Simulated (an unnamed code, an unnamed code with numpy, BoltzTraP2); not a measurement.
# CsCuBr2 (invented, CuAu-ordered zincblende type): band edges, effective masses and transport, part 2 of 3

Aim: where do the bands of CsCuBr2 (invented, CuAu-ordered zincblende type) have their extrema, how heavy are electrons and holes, and what Seebeck coefficient follows?

unnamed code; DFT PBE, scalar-relativistic, plane waves, PAW.

So far, gap on the ground-state mesh (eV): step 2 (a first look on a coarse mesh) 1.11; step 3 (relaxing cell and atoms) 0.986; step 4 (relaxing cell and atoms, k-mesh 6×6×4, smearing width 0.02 eV) 1.02; step 8 (k-mesh 6×6×4, smearing width 0.01 eV, other band count) 1.02.

### 9. Boltzmann transport at constant relaxation time

Boltzmann transport with one relaxation time: doping only moves the chemical potential, and τ drops out of the Seebeck and Hall coefficients.

This step: DFT PBE, scalar-relativistic, plane waves, PAW (unnamed code with numpy post-processing).

Numbers from this step:

```
hole density-of-states mass at 300 K     : 12.1 m_e, all valleys
electron density-of-states mass at 300 K : 0.369 m_e, all valleys; rough where light
gap used                                 : 1.024 eV
```

Rigid bands, constant relaxation time; rows that the mesh does not resolve are left out; y agrees with x. Transport, by row, the first 40 of 48 rows:

```
T (K)  doping (cm^-3, + holes)  mu - E_VBM (eV)  S x (uV/K)  S z (uV/K)  sigma/tau x (1/(Ω m s))  sigma/tau z (1/(Ω m s))  kappa_e/tau x (W/(m K s))  kappa_e/tau z (W/(m K s))  S² sigma/tau x (W/(m K² s))  S² sigma/tau z (W/(m K² s))  R_H, B along z (cm³/C)  Lorenz number (1e-8 V²/K²)  conductivity mass (m_e)  minority/majority carriers  mean S with tau ~ 1/DOS (uV/K)
  300                 -1.00e21              1.8       -13.5       -14.3                  5.34e19                  3.98e19                    3.89e14                    2.88e14                       9.67e9                       8.15e9                 -0.0058                        2.43                    0.577                    6.00e-31                            -3.2
  300                 -3.00e20             1.42         -27       -25.9                  2.00e19                  1.45e19                    1.45e14                    1.05e14                      1.46e10                       9.78e9                 -0.0205                        2.41                    0.465                    5.00e-24                           -11.2
  300                 -1.00e20            1.225       -51.6       -51.7                  7.54e18                  5.61e18                    5.26e13                    3.89e13                      2.01e10                      1.50e10                 -0.0623                        2.32                    0.409                    2.80e-20                           -30.9
  300                 -3.00e19            1.111      -105.3      -106.5                  2.41e18                  1.77e18                    1.54e13                    1.13e13                      2.67e10                      2.01e10                  -0.209                        2.13                    0.384                    7.60e-18                           -72.2
  300                 -1.00e19            1.054      -176.9      -179.7                  8.25e17                  5.97e17                    4.89e12                    3.53e12                      2.58e10                      1.93e10                  -0.626                        1.97                    0.376                    2.10e-16                            -137
  300                 -3.00e18            1.012      -271.1        -275                  2.51e17                  1.80e17                    1.42e12                    1.02e12                      1.85e10                      1.36e10                   -2.08                        1.88                    0.372                    3.50e-15                          -227.4
  300                 -1.00e18           0.9808        -363      -367.1                  8.41e16                  5.99e16                    4.66e11                    3.34e11                      1.11e10                       8.07e9                   -6.22                        1.85                    0.371                    3.50e-14                          -317.9
  300                 -1.00e17           0.9199      -560.1      -564.3                  8.43e15                  5.99e15                    4.63e10                    3.32e10                       2.64e9                       1.91e9                   -62.2                        1.84                     0.37                    3.70e-12                          -514.4
  300                  1.00e17           0.2396       974.8       968.9                  8.39e14                  1.20e14                     2.55e9                     3.75e8                       7.98e8                       1.13e8                    43.6                        1.02                      4.7                    3.80e-12                             954
  300                  1.00e18             0.18       776.4       770.5                  8.39e15                  1.20e15                    2.55e10                     3.75e9                       5.06e9                       7.15e8                    4.36                        1.02                      4.7                    3.80e-14                           755.5
  300                  3.00e18           0.1516       681.7       675.8                  2.52e16                  3.61e15                    7.66e10                    1.13e10                      1.17e10                       1.65e9                    1.45                        1.02                      4.7                    4.20e-15                           660.9
  300                  1.00e19           0.1204         578       572.1                  8.39e16                  1.20e16                    2.55e11                    3.75e10                      2.80e10                       3.94e9                   0.435                        1.02                      4.7                    3.70e-16                           557.3
  300                  3.00e19           0.0919       483.4       477.6                  2.51e17                  3.60e16                    7.65e11                    1.12e11                      5.87e10                       8.21e9                   0.145                        1.02                     4.71                    4.10e-17                           462.9
  300                  1.00e20           0.0602       379.7       374.4                  8.32e17                  1.19e17                    2.54e12                    3.71e11                      1.20e11                      1.67e10                  0.0431                        1.02                     4.74                    3.60e-18                           360.4
  300                  3.00e20           0.0303       285.2       281.2                  2.45e18                  3.48e17                    7.59e12                    1.09e12                      1.99e11                      2.75e10                  0.0141                        1.03                     4.83                    3.80e-19                           269.1
  300                  1.00e21          -0.0062         182       181.3                  7.65e18                  1.07e18                    2.49e13                    3.32e12                      2.53e11                      3.51e10                 0.00382                        1.08                     5.16                    2.80e-20                           176.7
  600                 -1.00e21            1.796       -27.1       -26.3                  5.31e19                  3.93e19                    7.65e14                    5.44e14                      3.89e10                      2.71e10                 -0.0058                        2.38                    0.581                    2.20e-15                            -6.1
  600                 -3.00e20            1.413       -53.5       -52.3                  1.98e19                  1.44e19                    2.75e14                    2.02e14                      5.67e10                      3.93e10                 -0.0205                        2.32                     0.47                    1.20e-11                           -24.1
  600                 -1.00e20            1.213       -98.5       -97.9                  7.38e18                  5.46e18                    9.48e13                    6.93e13                      7.16e10                      5.24e10                 -0.0623                        2.14                    0.418                     1.70e-9                           -62.4
  600                 -3.00e19            1.086      -175.3      -176.2                  2.34e18                  1.72e18                    2.74e13                    2.00e13                      7.18e10                      5.34e10                  -0.208                        1.95                    0.397                     6.70e-8                          -131.7
  600                 -1.00e19            1.009      -260.4      -262.1                  7.93e17                  5.81e17                    8.93e12                    6.49e12                      5.38e10                      3.99e10                  -0.625                        1.87                     0.39                     9.00e-7                          -213.3
  600                 -3.00e18           0.9394      -360.5      -362.6                  2.40e17                  1.75e17                    2.65e12                    1.92e12                      3.11e10                      2.30e10                   -2.08                        1.84                    0.388                     1.20e-5                          -311.9
  600                 -1.00e18           0.8804      -454.1      -456.3                  8.00e16                  5.84e16                    8.82e11                    6.39e11                      1.65e10                      1.22e10                   -6.25                        1.83                    0.387                     1.10e-4                          -405.1
  600                 -1.00e17           0.7609      -649.5        -653                  8.10e15                  5.90e15                    1.05e11                    6.66e10                       3.42e9                       2.52e9                   -61.8                        2.09                    0.387                       0.011                          -601.9
  600                  1.00e17           0.5268       755.5        94.2                  6.82e14                  1.44e14                    1.99e11                    9.03e10                       3.89e8                      1280000                   -83.3                          54                     5.67                       0.011                          -900.9
  600                  1.00e18           0.4083       819.7         791                  5.89e15                  7.96e14                    5.62e10                    1.88e10                       3.96e9                       4.98e8                    1.34                        1.74                     6.73                     1.10e-4                           486.9
  600                  3.00e18           0.3515       727.8       711.1                  1.76e16                  2.37e15                    1.08e11                    1.33e10                       9.34e9                       1.20e9                   0.486                        1.02                     6.74                     1.20e-5                             706
  600                  1.00e19           0.2892       624.4         609                  5.87e16                  7.89e15                    3.37e11                    2.79e10                      2.29e10                       2.92e9                   0.147                       0.934                     6.74                     1.10e-6                           645.6
  600                  3.00e19           0.2322       529.7       514.4                  1.76e17                  2.36e16                    1.01e12                    7.92e10                      4.94e10                       6.25e9                  0.0483                       0.929                     6.75                     1.20e-7                           554.9
  600                  1.00e20           0.1694       425.9       410.4                  5.84e17                  7.83e16                    3.36e12                    2.62e11                      1.06e11                      1.32e10                  0.0139                       0.934                     6.78                     1.10e-8                             452
  600                  3.00e20           0.1111       330.9       315.1                  1.73e18                  2.31e17                    1.01e13                    7.80e11                      1.89e11                      2.30e10                   0.004                        0.95                     6.87                     1.20e-9                           358.4
  600                  1.00e21           0.0433       226.3       208.7                  5.52e18                  7.30e17                    3.45e13                    2.56e12                      2.83e11                      3.18e10                 4.90e-4                        1.01                     7.19                    9.50e-11                           258.1
  900                 -1.00e21            1.788       -40.6       -36.1                  5.25e19                  3.83e19                    1.11e15                    7.41e14                      8.65e10                      4.99e10                -0.00579                        2.29                     0.59                    4.00e-10                            -9.2
  900                 -3.00e20              1.4       -78.9       -77.9                  1.94e19                  1.42e19                    3.88e14                    2.84e14                      1.21e11                      8.59e10                 -0.0205                        2.22                    0.478                     2.00e-7                           -39.2
  900                 -1.00e20            1.192      -137.4      -136.3                  7.16e18                  5.28e18                    1.31e14                    9.56e13                      1.35e11                      9.81e10                 -0.0624                        2.03                    0.431                     8.80e-6                           -91.8
  900                 -3.00e19            1.046      -223.9      -223.9                  2.25e18                  1.66e18                    3.85e13                    2.79e13                      1.13e11                      8.30e10                  -0.208                         1.9                    0.412                     1.90e-4                          -174.3
  900                 -1.00e19           0.9445      -312.7      -313.2                  7.62e17                  5.60e17                    1.29e13                    9.23e12                      7.44e10                      5.49e10                  -0.624                        1.87                    0.407                      0.0021                          -261.4
  900                 -3.00e18           0.8471      -410.4      -412.9                  2.35e17                  1.73e17                    4.60e12                    2.89e12                      3.96e10                      2.94e10                   -2.03                        2.09                    0.404                       0.024                          -360.4
  900                 -1.00e18           0.7723      -478.2      -491.7                  9.24e16                  6.73e16                    3.39e12                    1.31e12                      2.11e10                      1.63e10                   -5.13                        3.56                        -                        0.16                          -441.4
  900                 -1.00e17           0.7097        -489      -550.5                  4.33e16                  3.05e16                    4.72e12                    9.79e11                      1.03e10                       9.23e9                   -10.5                         9.9                        -                        0.81                          -510.1
```

Mean of the diagonal. Table of Seebeck coefficient by p-type doping:

```
p-type doping (cm^-3)  300 K (μV/K)  600 K (μV/K)  900 K (μV/K)
               1.0e17           973           535          -502
               1.0e18           774           810          -344
               3.0e18           680           722           125
               1.0e19           576           619           519
               3.0e19           481           525           532
               1.0e20           378           421           443
               3.0e20           284           326           349
               1.0e21           182           220           244
```

The density of states has structure finer than the step of the table below, so its rows give means over 0.1 eV, whole bins alone (the curve runs from -1.5 to 2.52 eV). Peaks (eV: height): -0.94: 27.3, -0.86: 27.9, -0.82: 29.6, -0.70: 10.2, -0.52: 16.0, -0.08: 16.0.

Density of states against energy, zero at the valence-band maximum; means over each step:

```
energy (eV)  density of states (states/eV/cell)
       -1.1                                   0
       -1.0                                4.92
       -0.9                                23.4
       -0.8                                17.5
       -0.7                                7.03
       -0.6                                5.68
       -0.5                                12.0
       -0.4                                5.98
       -0.3                                5.20
       -0.2                                3.82
       -0.1                                10.8
        0.0                                3.65
        0.1                                   0
        0.2                                   0
        0.3                                   0
        0.4                                   0
        0.5                                   0
        0.6                                   0
        0.7                                   0
        0.8                                   0
        0.9                                   0
        1.0                             0.00770
        1.1                              0.0657
        1.2                               0.110
        1.3                               0.152
        1.4                               0.192
        1.5                               0.235
        1.6                               0.282
        1.7                               0.326
        1.8                               0.380
        1.9                               0.436
        2.0                               0.509
        2.1                               0.584
        2.2                               0.635
        2.3                               0.743
        2.4                               0.960
```

The hot, lightly doped rows show conduction by both carriers. Its onset is set by the gap, which a semilocal level does not get right.

Settings: bands on 12×12×8 points, 928 star functions (5 a point), sums on 72×72×48; no shift of the gap.

The thermal density-of-states mass of electrons, 0.37 mₑ, agrees with 0.36 mₑ from the curvature and the valley count.

Measured cost of this study's runs, whether or not they are used above (unnamed code, PBE, CsCuBr2, 4 atoms, cutoff 420 eV), all on 2 threads of Arm Neoverse V2, shared host:

| run | k-mesh | dense mesh | runs | wall time |
| --- | --- | --- | --- | --- |
| SCF | 4×4×4 | – | 1 | 3.8 s |
| cell relaxation | 4×4×4 | – | 1 | 24 s |
| cell relaxation | 6×6×4 | – | 2 | 13 to 49 s each |
| SCF, dense-mesh levels and bands, from a saved state | 6×6×4 | 12×12×8 | 1 | 34 s |
| SCF and states at listed k-points, from a saved state | 6×6×4 | – | 2 | 8.5 to 23 s each |

(Part 2 of 3 ends here.)

[Launcher and loader lines and one remark on files are left out of these logs.]

[Logs are printed without paths, hosts, clocks, repeated set-up lines and the standing remarks that a program may print on its own settings, such as how far it seeks lower states.]

[Hosts, paths, dates, database ids (printed as entryN), source tags and the programs' standing remarks are cut or masked in the printed files.]
